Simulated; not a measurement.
# 3-layer 1T-BiTeBr (AA) in a perpendicular field, part 4 of 4

Aim: how the 3-layer 1T-BiTeBr (AA) screens a field along its normal, and what the field does to its bands. A positive field points along +c.

Plane-wave DFT, PBE-D3(BJ), built-in PAW (the session's first sound run).

So far. Step 11 (Field on, atoms free, field -0.1 V/Å): The dipole is 0.0444 e·Å, -0.154 e·Å from its value without field, and the gap on the mesh 0.188 eV. Step 12 (Response, atoms relaxed): The induced dipole is that of a conductor 17.47 Å thick.

### Step 13. With spin-orbit coupling

This step: plane-wave DFT, PBE, fully relativistic PAW with spin-orbit coupling.

Heavy atoms split their bands by spin-orbit coupling, so this run uses fully relativistic files and two-component states.

File input.yaml:

```yaml
crystal:
  lattice:
    - [4.2799729921, 0.0, 0.0]
    - [-2.1399864961, 3.7065653387, 0.0]
    - [0.0, 0.0, 34.684955436]
  atoms:
    - { symbol: Br, position: [0.6666666667, 0.3333333333, 0.259478494] }
    - { symbol: Bi, position: [0.0, 0.0, 0.3123390069] }
    - { symbol: Te, position: [0.3333333333, 0.6666666667, 0.3632157783] }
    - { symbol: Br, position: [0.6666666667, 0.3333333333, 0.448322793] }
    - { symbol: Bi, position: [0.0, 0.0, 0.5010658011] }
    - { symbol: Te, position: [0.3333333333, 0.6666666667, 0.5518150979] }
    - { symbol: Br, position: [0.6666666667, 0.3333333333, 0.6369626506] }
    - { symbol: Bi, position: [0.0, 0.0, 0.6896640331] }
    - { symbol: Te, position: [0.3333333333, 0.6666666667, 0.740521506] }
kpoints:
  mp_grid: { grid: [12, 12, 1] }
  band_path: { path: [[0, 0, 0], [0.12, 0, 0]], npoints: 24 }
hamiltonian:
  xc: pbe
  pseudopotentials: { kind: paw_fr }
magnetization:
  noncollinear: true
  spin_orbit: true
scf:
  occupations: { method: fermi_dirac, width: 0.02585 }
  convergence: { dr2_threshold: 1.0e-09 }
efield:
  axis: 3
  dipole_correction: true
  ramp_position: 0.97
  ramp_width: 0.06
  amplitude: 0
output:
  write_potential: true
  write_density: true
  volumetric_format: npy
```

Launch:

```
$ dft run input.yaml --threads 4 --pin off --max-ram 12288MiB --backend cpu --events-out ev --progress --plain --runs-dir out
```

Numbers of over 12 decimals in the logs are rounded to 6 here.

Log:

```text
[...]
non-collinear run that drives no moment, with spin-orbit: no starting moment large enough to seed its density (crystal.atoms[].spin), no starting occupations that ask for one, no magnetisation constraint and no magnetic field, so the semilocal B_xc is pinned to zero
Crystal: 9 atoms, lattice volume = 550.242 Å³
Basis set: ecut = 420 eV, 10729 PW (Γ)
Bands: 138, of which v1, the nominal top of the filled ones, is band 114 counted from 1 (113 counted from 0)
Symmetry: 6 space group operations + 6 with time reversal
[...]
k-points: 19 of 144 (time reversal used)
Projection manifold: j_resolved (fully-relativistic pseudo-atomic orbitals)
[...]
SCF iter   1: F=—  HF=-66618.448451 eV  |F-HF|=—  |Δ(HF+E_count)|=         —  Δρ=1.50e-2  dr2=3.26e0  dr2_m=0.00e0 (ungated)  ethr=2.88e-3  |M|=0.00e0 ∫|m|=0.00e0 μB  |m|>n=0.0e0 m-floor=0.0e0 τ_xc=0.0e0  β_m=0.30  p=-0.000 e·Å  D=-2.72e-7 V/Å  ΔV_dip=0.00 eV  dr2_dipole=4.16e-1  V_vac-E_F(+/−)=5.29/5.29 eV  ⟨swp⟩=6.0  Hψ=15843  notcnv=0  defer=3
[...]
spin=Noncollinear: Resta preconditioning applied to the charge; magnetization (m_x, m_y, m_z) channels mix plain (no charge-response kernel on spin).
SCF iter   2: F=—  HF=-66617.816200 eV  |F-HF|=—  |Δ(HF+E_count)|=   6.32e-1  Δρ=9.05e-3  dr2=1.37e0  dr2_m=0.00e0 (ungated)  ethr=2.86e-3  |M|=0.00e0 ∫|m|=0.00e0 μB  |m|>n=0.0e0 m-floor=0.0e0 τ_xc=0.0e0  β_m=0.68  p=0.187 e·Å  D=6.14e-2 V/Å  ΔV_dip=-2.13 eV  dr2_dipole=3.72e-1  V_vac-E_F(+/−)=4.31/6.44 eV  ⟨swp⟩=3.0  Hψ=4004  notcnv=0  defer=199
[...]
spin=Noncollinear: LDOS preconditioning applied to the charge; magnetization (m_x, m_y, m_z) channels mix plain (no charge-response kernel on spin).
SCF iter   3: F=—  HF=-66617.795765 eV  |F-HF|=—  |Δ(HF+E_count)|=   2.04e-2  Δρ=5.47e-3  dr2=9.54e-1  dr2_m=0.00e0 (ungated)  ethr=1.20e-3  |M|=0.00e0 ∫|m|=0.00e0 μB  |m|>n=0.0e0 m-floor=0.0e0 τ_xc=0.0e0  β_m=0.60  p=0.174 e·Å  D=5.72e-2 V/Å  ΔV_dip=-1.98 eV  dr2_dipole=1.79e-2  V_vac-E_F(+/−)=4.49/6.47 eV  ⟨swp⟩=3.1  Hψ=4114  notcnv=0  defer=316
[...]
SCF iter  15: F=-66617.671746 eV  HF=-66617.671746 eV  |F-HF|=1.46e-11  |Δ(HF+E_count)|=  5.82e-11  Δρ=2.13e-7  dr2=4.58e-10  dr2_m=0.00e0 (ungated)  ethr=1.00e-12  |M|=0.00e0 ∫|m|=0.00e0 μB  |m|>n=0.0e0 m-floor=0.0e0 τ_xc=0.0e0  p=0.175 e·Å  D=5.76e-2 V/Å  ΔV_dip=-2.00 eV  dr2_dipole=2.30e-12  V_vac-E_F(+/−)=4.36/6.36 eV  ⟨swp⟩=16.5  Hψ=12471  notcnv=0
SCF 1 converged in 15 iterations: F = -66617.671746 eV  dr2 = 4.58e-10
[...]
SCF converged after 15 iterations
Magnetization: |M| = 0.0000 μB,  M = (+0.0000, +0.0000, +0.0000) μB
Absolute magnetization: 0.0000 μB (∫|m|)
  site 0: m = (+0.0000, +0.0000, +0.0000) μB, |m| = 0.0000 μB  (R = 1.27 Å)
  site 1: m = (+0.0000, +0.0000, +0.0000) μB, |m| = 0.0000 μB  (R = 1.25 Å)
  site 2: m = (+0.0000, +0.0000, +0.0000) μB, |m| = 0.0000 μB  (R = 1.25 Å)
  site 3: m = (+0.0000, +0.0000, +0.0000) μB, |m| = 0.0000 μB  (R = 1.27 Å)
  site 4: m = (+0.0000, +0.0000, +0.0000) μB, |m| = 0.0000 μB  (R = 1.25 Å)
  site 5: m = (+0.0000, +0.0000, +0.0000) μB, |m| = 0.0000 μB  (R = 1.25 Å)
  site 6: m = (+0.0000, +0.0000, +0.0000) μB, |m| = 0.0000 μB  (R = 1.27 Å)
  site 7: m = (+0.0000, +0.0000, +0.0000) μB, |m| = 0.0000 μB  (R = 1.25 Å)
  site 8: m = (+0.0000, +0.0000, +0.0000) μB, |m| = 0.0000 μB  (R = 1.25 Å)
Free energy (F): -66617.671746 eV
[...]
Internal energy: -66617.669305 eV  (E = F + TS)
E sigma→0 (E₀):  -66617.670526 eV
Entropy (-TS):   -0.002442 eV (-0.271 meV/atom)
Fermi energy:    1.492402 eV
Dipole field:    D = 0.057626 V/Å  (p = 0.175231 e·Å, saw-weighted, corrected)
Work function:   Φ+ = 4.3574 eV   Φ− = 6.3561 eV
[...]
--- Band table (eV; the first three rows and the last of 19) ---
  k-point 0: bands = [... 110 lower, 1.2585, 1.2585, 1.3902, 1.3902, 1.4239, 1.4239, 1.8447, 1.8447, ... 20 higher]
  k-point 1: bands = [... 110 lower, 1.0477, 1.1405, 1.4139, 1.4682, 1.5123, 1.6601, 2.0406, 2.1552, ... 20 higher]
  k-point 2: bands = [... 110 lower, 0.8038, 0.8708, 1.3479, 1.3817, 1.8084, 1.9693, 2.3770, 2.5332, ... 20 higher]
  k-point 18: bands = [... 110 lower, 0.3403, 0.3852, 0.8503, 0.9225, 2.4193, 3.1266, 3.1573, 3.3650, ... 20 higher]
```

Elapsed: 4 min, on 4 threads of Intel Xeon Platinum 8375C at 2.90GHz (Ice Lake), shared host; peak memory 6.3 GiB; 16 min of CPU time.

Numbers from this step:

| Item | Value |
| --- | --- |
| energy at zero smearing | -66617.6705 eV |
| work function, upper face | 4.357 eV |
| work function, lower face | 6.356 eV |
| dipole along the normal | 0.1752 e·Å |
| step between the vacuum levels | -1.999 eV |

Electronic bands along the path, in eV, zero at the Fermi level:

| point | band 111 | band 112 | band 113 | band 114 | band 115 | band 116 | band 117 | band 118 |
| --- | --- | --- | --- | --- | --- | --- | --- | --- |
| Γ | -0.23 | -0.23 | -0.10 | -0.10 | -0.07 | -0.07 | 0.35 | 0.35 |
| halfway | -0.36 | -0.26 | -0.13 | -0.08 | 0.01 | 0.08 | 0.42 | 0.57 |
| end | -0.56 | -0.48 | -0.10 | -0.05 | 0.23 | 0.26 | 0.77 | 0.78 |

The work function of the upper face is 4.36 eV.

### Step 14. Spin splitting near the zone centre, field 0

This step: plane-wave DFT, PBE, fully relativistic PAW with spin-orbit coupling; spin splitting near the zone centre.

Levels that meet at the zone centre are followed outwards; a split that grows in proportion to k gives the Rashba parameter as ΔE/2k.

Numbers from this step:

```
largest split over 2k that stays linear in k : 1.330 eV Å
```

Groups of levels that meet at the zone centre and whose split, tested at two k, grows in proportion to k or stays under 1 meV; groups that fail this test are left out. Spin splitting, by row:

| level at the first point (eV from the Fermi level) | states | split at k = 0.034 1/A (eV) | split over 2k (eV Å) |
| --- | --- | --- | --- |
| -2.478 | 2 | 0.0901 | 1.329 |
| -2.137 | 2 | 3.00e-4 | 0 |
| 0.3523 | 2 | 0.0902 | 1.33 |
| 1.335 | 2 | 0.0284 | 0.4188 |
| 1.86 | 2 | 0.0144 | 0.2124 |
| 2.387 | 2 | 0.0082 | 0.1209 |

### Step 15. With spin-orbit coupling, field 0.2 V/Å

This step: plane-wave DFT, PBE, fully relativistic PAW with spin-orbit coupling.

The same in a field along the normal.

input.yaml, as its differences from that of step 13:

```diff
@@ -32,3 +32,3 @@
   ramp_width: 0.06
-  amplitude: 0
+  amplitude: 0.2
 output:
```

Log:

```text
[...]
Crystal: 9 atoms, lattice volume = 550.242 Å³
Basis set: ecut = 420 eV, 10729 PW (Γ)
Bands: 138, of which v1, the nominal top of the filled ones, is band 114 counted from 1 (113 counted from 0)
Symmetry: 6 space group operations + 6 with time reversal
[...]
k-points: 19 of 144 (time reversal used)
[...]
k-point 0: bands = [... 110 lower, 1.2859, 1.2859, 1.3838, 1.3838, 1.4498, 1.4498, 1.8653, 1.8653, ... 20 higher]
  k-point 1: bands = [... 110 lower, 1.0533, 1.1348, 1.4081, 1.4714, 1.5606, 1.7144, 2.0676, 2.1792, ... 20 higher]
  k-point 2: bands = [... 110 lower, 0.8251, 0.8635, 1.3378, 1.3709, 1.8645, 2.0291, 2.4013, 2.5603, ... 20 higher]
  k-point 18: bands = [... 110 lower, 0.3271, 0.3766, 0.8292, 0.9041, 2.4783, 3.1822, 3.1899, 3.4234, ... 20 higher]
[key lines of the parts left out:]
SCF converged after 15 iterations
Magnetization: |M| = 0.0000 μB,  M = (+0.0000, +0.0000, +0.0000) μB
Free energy (F): -66617.739086 eV
Fermi energy:    1.503605 eV
Dipole field:    D = 0.163651 V/Å  (p = 0.497634 e·Å, saw-weighted, corrected)
```

The job ended after 3.9 min (4 threads; peak memory 6.3 GiB).

This step gave:

```
energy at zero smearing : -66617.7382 eV
dipole along the normal : 0.4976 e·Å
```

The dipole is 0.498 e·Å.

### Step 16. Spin splitting near the zone centre, field 0.2 V/Å

This step: plane-wave DFT, PBE, fully relativistic PAW with spin-orbit coupling; spin splitting near the zone centre.

This step gave:

```yaml
largest_split_over_2k_that_stays_linear_in_k: 2.063 eV Å
```

### Step 17. The same run with other settings

This step: plane-wave DFT, PBE-D3(BJ), built-in PAW.

An input spoilt on purpose, to show how the run answers: it repeats the earlier run at 0.03 V/Å with efield.ramp_width from 0.06 to 0.9, and scf.max_iter set to 50.

input.yaml, the sections that differ from step 15:

```yaml
kpoints:
  mp_grid: { grid: [12, 12, 1] }
  band_path:
    path: [[0, 0, 0], [0.5, 0, 0], [0.33333333, 0.33333333, 0], [0, 0, 0]]
    npoints: 16
hamiltonian:
  xc: pbe
  dispersion: d3bj
scf:
  occupations: { method: fermi_dirac, width: 0.02585 }
  convergence: { dr2_threshold: 1.0e-10 }
  max_iter: 50
efield:
  axis: 3
  dipole_correction: true
  ramp_position: 0.97
  ramp_width: 0.9
  amplitude: 0.03
# crystal, output: as in step 15
# magnetization: removed
```

Log:

```text
Engine: dft, x86_64-unknown-linux-gnu
Pseudopotentials: kind: paw
Pseudopotential: Br, paw, valence charge 7, recommended cutoff 420 eV (normal), Br.paw
Pseudopotential: Bi, paw, valence charge 15, recommended cutoff 420 eV (normal), Bi.paw
Pseudopotential: Te, paw, valence charge 16, recommended cutoff 420 eV (normal), Te.paw
Functional definition: PBE
  parameter kappa = 0.804
  parameter beta = 0.066725
  exchange = pbe_x(kappa = kappa, mu = beta*pi^2/3)
  correlation = pbe_c(beta = beta)
Crystal: 9 atoms, lattice volume = 550.242 Å³
Basis set: ecut = 420 eV, 10729 PW (Γ)
Bands: 69, of which v1, the nominal top of the filled ones, is band 57 counted from 1 (56 counted from 0)
Symmetry: 6 space group operations
Space group: P3m1 (ITA 156), of the structure as read, at distance tolerance 8.2e-5 Å
k-points: 19 of 144 (time reversal used)
Non-local potential: Br, projectors of the file, l = 0: 2, l = 1: 2, l = 2: 2
Non-local potential: Bi, projectors of the file, l = 0: 2, l = 1: 2, l = 2: 2, l = 3: 2
Non-local potential: Te, projectors of the file, l = 0: 2, l = 1: 2, l = 2: 2, l = 3: 2
PAW form: soft (Blöchl's): semilocal exchange-correlation on the pseudo side does not see the compensation charge
PAW one-centre angular grid: Br, 110 points (default); XC on 64 Gauss nodes
PAW one-centre angular grid: Bi, 590 points (default); XC on 64 Gauss nodes
PAW one-centre angular grid: Te, 590 points (default); XC on 64 Gauss nodes
Initial density: superposition of atomic densities (neutral atoms: chi_scale 0, normalization atom, screened)
Initial wavefunctions: pseudopotential atomic-orbital guess
Functional: x = pbe(κ = 0.804, μ = 0.219515), c = pbe(β = 0.066725)
Error: efield: ion 0 (Br) at fractional coordinate 0.2595 along the field axis lies inside the sawtooth ramp with 2 of the planes that the density is read on at each end, [0.9617, 0.8783] — the ramp must sit in vacuum (an ion there feels the fictitious reversed slope); set or move the ramp (efield.ramp_position / ramp_width) or move the geometry
```

It took 0.55 s on 4 threads; peak memory 0.8 GiB.

The input was rejected at the start.

The program's message: “Error: efield: ion 0 (Br) at fractional coordinate 0.2595 along the field axis lies inside the sawtooth ramp with 2 of the planes that the density is read on at each end, [0.9617, 0.8783] — the ramp m …”

The fault put into the input: a ramp so wide that it reaches the atoms.

### Step 18. Varying the input

Another changed input: it repeats the earlier run at 0.03 V/Å with basis.ecutwfc to 700 eV, scf.occupations.method from fermi_dirac to methfessel_paxton, scf.occupations.width from 0.02585 to 0.3 and scf.algorithm to direct_min.

input.yaml, as its differences from that of step 17:

```diff
@@ -24,5 +24,5 @@
 scf:
-  occupations: { method: fermi_dirac, width: 0.02585 }
+  occupations: { method: methfessel_paxton, width: 0.3 }
   convergence: { dr2_threshold: 1.0e-10 }
-  max_iter: 50
+  algorithm: direct_min
 efield:
@@ -31,3 +31,3 @@
   ramp_position: 0.97
-  ramp_width: 0.9
+  ramp_width: 0.06
   amplitude: 0.03
@@ -37 +37,3 @@
   volumetric_format: npy
+basis:
+  ecutwfc: "700 eV"
```

Log:

```text
[...]
Crystal: 9 atoms, lattice volume = 550.242 Å³
Basis set: ecut = 700 eV, 23147 PW (Γ)
Bands: 69, of which v1, the nominal top of the filled ones, is band 57 counted from 1 (56 counted from 0)
Symmetry: 6 space group operations
[...]
k-points: 19 of 144 (time reversal used)
[...]
SCF iter   8: F=—  HF=-66486.304909 eV  |F-HF|=—  |Δ(HF+E_count)|=   4.95e-8  Δρ=1.09e-6  dr2=1.61e-8  ethr=2.69e-10  p=0.230 e·Å  D=7.56e-2 V/Å  ΔV_dip=-2.62 eV  dr2_dipole=1.42e-11  V_vac-E_F(+/−)=4.21/5.87 eV  ⟨swp⟩=3.0  Hψ=2557  notcnv=0
[...]
iteration 9: the input's own smearing fills from here on; a Gaussian of 0.3 eV has filled iterations ahead of it
SCF iter   9: F=—  HF=-66486.296689 eV  |F-HF|=—  |Δ(HF+E_count)|=         —  Δρ=1.05e-4  dr2=3.17e-3  ethr=1.41e-11  p=0.230 e·Å  D=7.56e-2 V/Å  ΔV_dip=-2.62 eV  dr2_dipole=2.40e-3  V_vac-E_F(+/−)=4.46/6.12 eV  ⟨swp⟩=3.6  Hψ=3225  notcnv=0
[...]
SCF iter  19: F=-66486.295742 eV  HF=-66486.295742 eV  |F-HF|=5.82e-11  |Δ(HF+E_count)|=  8.44e-10  S|Δr|=    0.00e0  Δρ=9.40e-8  dr2=7.45e-11  ethr=1.19e-12 (applied; sched 1.00e-12)  p=0.247 e·Å  D=8.14e-2 V/Å  ΔV_dip=-2.82 eV  dr2_dipole=8.26e-12  V_vac-E_F(+/−)=4.27/6.13 eV  ⟨swp⟩=3.6  Hψ=2780  notcnv=0
SCF 1 converged in 19 iterations: F = -66486.295742 eV  dr2 = 7.45e-11
[...]
SCF converged after 19 iterations
Stability not checked: this state was not tested for a lower state beside it, because cold or Methfessel-Paxton smearing, or corrected tetrahedra, fill the levels in a way that the test cannot read (fill_not_monotonic; see scf.lower_state_search)
Free energy (F): -66486.295742 eV
[...]
Internal energy: -66486.312538 eV  (E = F + TS)
E sigma→0 (E₀):  -66486.299941 eV
Entropy (-TS):   0.016796 eV (1.866 meV/atom)
Fermi energy:    1.657449 eV
Step filling:    the computed levels leave a gap of 0.3058 eV = 1.0 smearing widths at the electron count; against every level under it full and every level over it empty, smearing changes F+E_penalty+E_count by +6.909 meV and its σ→0 estimate by +2.711 meV
Dipole field:    D = 0.081376 V/Å  (p = 0.247452 e·Å, saw-weighted, corrected)
Work function:   not extracted (applied field tilts the vacuum); planar V_es + V_field profile in the machine report
[...]
--- Band table (eV; the first three rows and the last of 19) ---
  k-point 0: bands = [... 53 lower, 0.5215, 1.2785, 1.2785, 1.3131, 1.8130, 2.5605, 2.6403, 2.6403, ... 8 higher]
  k-point 1: bands = [... 53 lower, 0.6151, 1.0086, 1.2214, 1.4683, 2.0946, 2.6306, 2.7520, 2.8657, ... 8 higher]
  k-point 2: bands = [... 53 lower, 0.5407, 0.7554, 1.0902, 1.4586, 2.2614, 3.0074, 3.0175, 3.1479, ... 8 higher]
  k-point 18: bands = [... 53 lower, 0.2167, 0.2524, 0.5694, 1.0474, 2.8749, 3.7585, 3.8000, 4.0145, ... 8 higher]
```

The job ended after 5 min (4 threads; peak memory 4 GiB; 19 min of CPU time).

| quantity | this run | earlier run | difference |
| --- | --- | --- | --- |
| dipole along the normal (e·Å) | 0.2475 | 0.2434 | 0.0040 |
| gap along the path (eV) | 0.3058 | 0.3446 | -0.039 |
| smallest direct gap along the path (eV) | 0.4798 | 0.5157 | -0.036 |

What moves beyond 0.01 in its unit (for the dipole 0.5 % and 5e-5 e·Å): gap along the path (-0.0388 eV), smallest direct gap along the path (-0.0359 eV) and dipole along the normal (+0.00405 e·Å).

The change shows in the results, which are not taken further.

### Step 19. Summary of results

```yaml
gap_without_field: 0.301 eV
ionisation_energy_upper_face: 4.23 eV
electron_affinity_upper_face: 3.93 eV
step_between_the_vacuum_levels: -2.26 eV
equivalent_conductor_thickness_atoms_held: 17.1 Å
equivalent_conductor_thickness_atoms_relaxed: 17.5 Å
largest_split_over_2k_that_stays_linear_in_k_at_0_v_a: 1.33 eV Å
largest_split_over_2k_that_stays_linear_in_k_at_0p2_v_a: 2.06 eV Å
```

What this shows: The induced dipole equals that of a perfect conductor 17.12 Å thick, while the outer atoms lie 16.68 Å apart; an out-of-plane ε follows only once a thickness t is chosen, by 1 − 1/ε = 17.12 Å / t. The two faces differ: the vacuum level above lies 2.26 eV lower than the one below. The gap goes from 0.30 eV to 0.06 eV at -0.25 V/Å. Letting the atoms follow the field adds 0.35 Å to the equivalent conductor thickness: the ionic part of the response. With the field reversed the gap is 0.69 eV at 0.25 V/Å. Semilocal functionals give gaps that are too small, and excitons are not included. The field series itself is without spin-orbit coupling.

[Logs are printed without paths, hosts, clocks, repeated set-up lines and the standing remarks that a program may print on its own settings, such as how far it seeks lower states.]

[Hosts, paths, dates, database ids (printed as entryN), source tags and the programs' standing remarks are cut or masked in the printed files.]

[Maps of the electrostatic potential energy from the program leave out the sawtooth potential of an applied field or a dipole correction, so their vacuum need not be flat; planar profiles and work functions include it.]
